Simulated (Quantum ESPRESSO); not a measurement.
# 1T-ZrSSe, 1 layer: a series in biaxial strain, part 3 of 8

Wanted: a table for 1T-ZrSSe, 1 layer against biaxial strain, and what can be fitted to it.

Quantum ESPRESSO 7.5; plane-wave DFT, PBE, GBRV ultrasoft pseudopotentials.

So far. Step 2 (Relaxing cell and ions of the reference):  The last row is no step: it is a fresh SCF in the final cell with a new plane-wave basis, +0 meV from the row before. Step 3 (Relaxing the ions, -4 %): The relaxation lowers the energy by 18 meV an atom.

### 4. Self-consistent run, -4 %

The self-consistent run of this member.

m0.scf.in

```
&control
  prefix = 'm0.scf'
  outdir = './out'
  pseudo_dir = './pseudo'
  calculation = 'scf'
  tprnfor = .true.
  tefield = .true.
  dipfield = .true.
/
&system
  ibrav = 0
  nat = 3
  ntyp = 3
  ecutwfc = 40
  ecutrho = 200
  occupations = 'smearing'
  smearing = 'fd'
  degauss = 0.002
  edir = 3
  emaxpos = 0.97
  eopreg = 0.04
  eamp = 0.0
  nbnd = 16
/
&electrons
  conv_thr = 1e-09
  mixing_beta = 0.4
  electron_maxstep = 120
  mixing_mode = 'plain'
/
ATOMIC_SPECIES
  Se  78.9710  se_pbe_v1.uspp.F.UPF
  Zr  91.2240  zr_pbe_v1.uspp.F.UPF
  S   32.0600  s_pbe_v1.4.uspp.F.UPF
CELL_PARAMETERS angstrom
  3.59046325632000 0.00000000000000 0.00000000000000
  -1.79523162816000 3.10943239200000 0.00000000000000
  0.00000000000000 0.00000000000000 18.30225778000000
ATOMIC_POSITIONS crystal
  Se  0.666666666700 0.333333333300 0.413654899600
  Zr  0.000000000000 0.000000000000 0.506625287800
  S   0.333333333300 0.666666666700 0.586470445900
K_POINTS automatic
  12 12 1 0 0 0
```

Launch:

```
> OMP_NUM_THREADS=1 mpirun -n 4 pw.x -nk 4 -in m0.scf.in > m0.scf.out
```

Output:

```text
[banner, memory and clock lines left out]
Program PWSCF v.7.5 starts
[citation notice left out]

[...]
bravais-lattice index     =            0
     lattice parameter (alat)  =       6.7850  a.u.
     unit-cell volume          =    1378.9003 (a.u.)^3
     number of atoms/cell      =            3
     number of atomic types    =            3
     number of electrons       =        24.00
     number of Kohn-Sham states=           16
     kinetic-energy cutoff     =      40.0000  Ry
     charge density cutoff     =     200.0000  Ry
     scf convergence threshold =      1.0E-09
     mixing beta               =       0.4000
     number of iterations used =            8  plain     mixing
     Exchange-correlation=  SLA  PW   PBX  PBC
                           (   1   4   3   4   0   0   0)

[...]
PseudoPot. # 1 for Se read from file:
     ./pseudo/se_pbe_v1.uspp.F.UPF
     Pseudo is Ultrasoft + core correction, Zval =  6.0
     Generated by new atomic code, or converted to UPF format
     Using radial grid of  877 points,  6 beta functions with:
                l(1) =   0
                l(2) =   0
                l(3) =   1
                l(4) =   1
                l(5) =   2
                l(6) =   2
     Q(r) pseudized with  8 coefficients,  rinner =    1.300   1.300   1.300
                                                       1.300   1.300

     PseudoPot. # 2 for Zr read from file:
     ./pseudo/zr_pbe_v1.uspp.F.UPF
     Pseudo is Ultrasoft + core correction, Zval = 12.0
     Generated by new atomic code, or converted to UPF format
     Using radial grid of  887 points,  6 beta functions with:
                l(1) =   0
                l(2) =   0
                l(3) =   1
                l(4) =   1
                l(5) =   2
                l(6) =   2
     Q(r) pseudized with  6 coefficients,  rinner =    1.200   1.200   1.200
                                                       1.200   1.200

     PseudoPot. # 3 for S  read from file:
     ./pseudo/s_pbe_v1.4.uspp.F.UPF
     Pseudo is Ultrasoft + core correction, Zval =  6.0
     Generated by new atomic code, or converted to UPF format
     Using radial grid of  907 points,  6 beta functions with:
                l(1) =   0
                l(2) =   0
                l(3) =   1
                l(4) =   1
                l(5) =   2
                l(6) =   2
     Q(r) pseudized with  8 coefficients,  rinner =    1.300   1.300   1.300
                                                       1.300   1.300

     atomic species   valence    mass     pseudopotential
     Se                6.00    78.97100     Se( 1.00)
     Zr               12.00    91.22400     Zr( 1.00)
     S                 6.00    32.06000     S ( 1.00)

     No symmetry found

[...]
number of k points=    74  Fermi-Dirac smearing, width (Ry)=  0.0020
[...]
Dense  grid:    65927 G-vectors     FFT dimensions: (  32,  32, 160)

     Smooth grid:    47305 G-vectors     FFT dimensions: (  27,  27, 144)

     Initial potential from superposition of free atoms

     starting charge      23.9977, renormalised to      24.0000

     negative rho (up, down):  6.081E-02 0.000E+00

     Adding external electric field

     Computed dipole along edir(3) :
        Dipole                0.0001 Ry au,          0.0003 Debye
        Dipole field          0.0000 Ry au,

        Potential amp.       -0.0001 Ry
        Total length         33.2028 bohr

     Starting wfcs are   21 randomized atomic wfcs

     per-process dynamical memory:    72.6 Mb

     Self-consistent Calculation

     iteration #  1     ecut=    40.00 Ry     beta= 0.40
     Davidson diagonalization with overlap
     ethr =  1.00E-02,  avg # of iterations =  2.2

     Threshold (ethr) on eigenvalues was too large:
     Diagonalizing with lowered threshold

     Davidson diagonalization with overlap
     ethr =  5.54E-04,  avg # of iterations =  1.5

     negative rho (up, down):  6.155E-02 0.000E+00

     Adding external electric field

     Computed dipole along edir(3) :
        Dipole               -0.0659 Ry au,         -0.1675 Debye
        Dipole field         -0.0006 Ry au,

        Potential amp.        0.0399 Ry
        Total length         33.2028 bohr

     total energy              =    -167.14784238 Ry
     estimated scf accuracy    <       0.14092897 Ry

     iteration #  2     ecut=    40.00 Ry     beta= 0.40
[...]
negative rho (up, down):  6.217E-02 0.000E+00

[...]
Dipole                0.1251 Ry au,          0.3179 Debye
[...]
total energy              =    -167.15818373 Ry
     estimated scf accuracy    <       0.02981639 Ry

     iteration #  3     ecut=    40.00 Ry     beta= 0.40
[...]
negative rho (up, down):  6.244E-02 0.000E+00

[...]
Dipole               -0.0549 Ry au,         -0.1394 Debye
[...]
total energy              =    -167.15900601 Ry
     estimated scf accuracy    <       0.06007437 Ry

     iteration #  4     ecut=    40.00 Ry     beta= 0.40
[...]
negative rho (up, down):  6.264E-02 0.000E+00

[...]
Dipole               -0.0045 Ry au,         -0.0114 Debye
[...]
total energy              =    -167.16599165 Ry
     estimated scf accuracy    <       0.01404077 Ry

     iteration #  5     ecut=    40.00 Ry     beta= 0.40
[...]
negative rho (up, down):  6.310E-02 0.000E+00

[...]
Dipole               -0.0011 Ry au,         -0.0027 Debye
[...]
total energy              =    -167.16737747 Ry
     estimated scf accuracy    <       0.00093401 Ry

     iteration #  6     ecut=    40.00 Ry     beta= 0.40
[...]
negative rho (up, down):  6.311E-02 0.000E+00

[...]
Dipole               -0.0045 Ry au,         -0.0116 Debye
[...]
total energy              =    -167.16747069 Ry
     estimated scf accuracy    <       0.00027215 Ry

[...]
iteration #  9     ecut=    40.00 Ry     beta= 0.40
[...]
negative rho (up, down):  6.309E-02 0.000E+00

[...]
Dipole               -0.0042 Ry au,         -0.0106 Debye
[...]
total energy              =    -167.16751221 Ry
     estimated scf accuracy    <       0.00000020 Ry

     iteration # 10     ecut=    40.00 Ry     beta= 0.40
[...]
negative rho (up, down):  6.309E-02 0.000E+00

[...]
Dipole               -0.0042 Ry au,         -0.0106 Debye
[...]
total energy              =    -167.16751237 Ry
     estimated scf accuracy    <          9.8E-09 Ry

     iteration # 11     ecut=    40.00 Ry     beta= 0.40
[...]
negative rho (up, down):  6.309E-02 0.000E+00

[...]
Dipole               -0.0042 Ry au,         -0.0106 Debye
[...]
total energy              =    -167.16751238 Ry
     estimated scf accuracy    <          1.8E-09 Ry

     iteration # 12     ecut=    40.00 Ry     beta= 0.40
[...]
negative rho (up, down):  6.309E-02 0.000E+00

[...]
Dipole               -0.0041 Ry au,         -0.0105 Debye
[...]
End of self-consistent calculation

          k = 0.0000 0.0000 0.0000 (  5877 PWs)   bands (ev):

   -50.2163 -28.3027 -28.1356 -28.1356 -14.1436 -13.1610  -5.4624  -3.7385
    -3.7385  -2.5524  -0.8792  -0.8792   0.2738   0.2738   0.6846   3.6376

          k = 0.0000 0.0962 0.0000 (  5861 PWs)   bands (ev):

   -50.2146 -28.2978 -28.1573 -28.1403 -14.0683 -13.1561  -5.3612  -3.9947
    -3.7056  -2.3455  -1.4861  -1.1484   0.3168   0.5767   0.8644   3.2524

[...]
the Fermi energy is    -0.7948 ev

!    total energy              =    -167.16751238 Ry
     estimated scf accuracy    <          1.4E-10 Ry
     smearing contrib. (-TS)   =      -0.00002212 Ry
     internal energy E=F+TS    =    -167.16749027 Ry

     The total energy is F=E-TS. E is the sum of the following terms:
     one-electron contribution =    -632.69863901 Ry
     hartree contribution      =     317.28208057 Ry
     xc contribution           =     -56.00485023 Ry
     ewald contribution        =     204.25391825 Ry
     electric field correction =       0.00000016 Ry

     convergence has been achieved in  12 iterations

     negative rho (up, down):  6.309E-02 0.000E+00

     Forces acting on atoms (cartesian axes, Ry/au):

     atom    1 type  1   force =    -0.00000004    0.00000001   -0.00011148
     atom    2 type  2   force =     0.00000008   -0.00000003    0.00029120
     atom    3 type  3   force =    -0.00000005    0.00000001   -0.00017972

     Total force =     0.000360     Total SCF correction =     0.000048
     SCF correction compared to forces is large: reduce conv_thr to get better values

[...]
```

It took 52 s on 4 MPI ranks of Arm Neoverse V1, shared host; peak memory 0.58 GiB; 3.4 min of CPU time.

This step gave:

```
free energy                          : -2274.4299 eV
energy at zero smearing              : -2274.4297 eV
Fermi energy                         : -0.7948 eV
dipole along the normal              : -0.002186 e·Å
valence top, on the run's zero       : -0.8792 eV
conduction bottom, on the run's zero : -0.6935 eV
gap by band count                    : 0.1857 eV
```

### 5. Potential by pp.x, -4 %

plot_num = 11 writes the bare and Hartree potential, from which vacuum levels or, in a crystal, the mean potential are read.

m0.pot.in

```
&inputpp
  prefix = 'm0.scf'
  outdir = './out'
  filplot = 'm0.pot.dat'
  plot_num = 11
/
```

Launch:

```
> OMP_NUM_THREADS=1 mpirun -n 4 pp.x -in m0.pot.in > m0.pot.out
```

Output:

```text
[banner, memory and clock lines left out]
Program POST-PROC v.7.5 starts

          URL

     ./out/m0.scf.save/

     IMPORTANT: XC functional enforced from input :
     Exchange-correlation= PBE
                           (   1   4   3   4   0   0   0)
     Any further DFT definition will be discarded
     Please, verify this is what you really want

     negative rho (up, down):  6.309E-02 0.000E+00

     Adding external electric field

     Computed dipole along edir(3) :
        Dipole               -0.0041 Ry au,         -0.0105 Debye
        Dipole field         -0.0000 Ry au,

        Potential amp.        0.0025 Ry
        Total length         33.2028 bohr

     Calling punch_plot, plot_num =  11

     Adding external electric field

     Computed dipole along edir(3) :
        Dipole               -0.0041 Ry au,         -0.0105 Debye
        Dipole field         -0.0000 Ry au,

        Potential amp.        0.0025 Ry
        Total length         33.2028 bohr

     Writing data to file  m0.pot.dat
     Message from routine chdens:
     namelist plot not found or invalid, exiting
```

Wall time 1.1 s (4 MPI ranks); peak memory 0.09 GiB; 4.3 s of CPU time.

Read from the output:

| Property | Result |
| --- | --- |
| slope of the potential above | 8.23e-6 eV/Å |
| upper vacuum line continued to the top atoms, over the valence top | 5.501 eV |
| slope of the potential below | -1.01e-5 eV/Å |
| lower vacuum line continued to the bottom atoms, over the valence top | 5.466 eV |
| vacuum level at the upper face over the valence top of the mesh | 5.501 eV |
| vacuum level at the lower face over the valence top of the mesh | 5.466 eV |

Electrostatic potential energy of an electron, with the sawtooth; zero at the highest filled level of the SCF mesh. Table of potential energy, planar mean by z:

| z (Å) | potential energy, planar mean (eV) |
| --- | --- |
| 0 | 5.47 |
| 1 | 5.47 |
| 2 | 5.47 |
| 3 | 5.47 |
| 4 | 5.46 |
| 5 | 5.45 |
| 6 | 5.07 |
| 7 | -2.67 |
| 8 | -8.12 |
| 9 | -17.7 |
| 10 | -7.26 |
| 11 | -7.16 |
| 12 | 4.77 |
| 13 | 5.47 |
| 14 | 5.50 |
| 15 | 5.50 |
| 16 | 5.50 |
| 17 | 5.50 |
| 18 | 5.49 |

[end of part 3 of 8]

[Logs are printed without paths, hosts, clocks, repeated set-up lines and the standing remarks that a program may print on its own settings, such as how far it seeks lower states.]

[Hosts, paths, dates, database ids (printed as entryN), source tags and the programs' standing remarks are cut or masked in the printed files.]

[Maps of the electrostatic potential energy from the unnamed code leave out the sawtooth potential of an applied field or a dipole correction, so their vacuum need not be flat; planar profiles and work functions include it.]
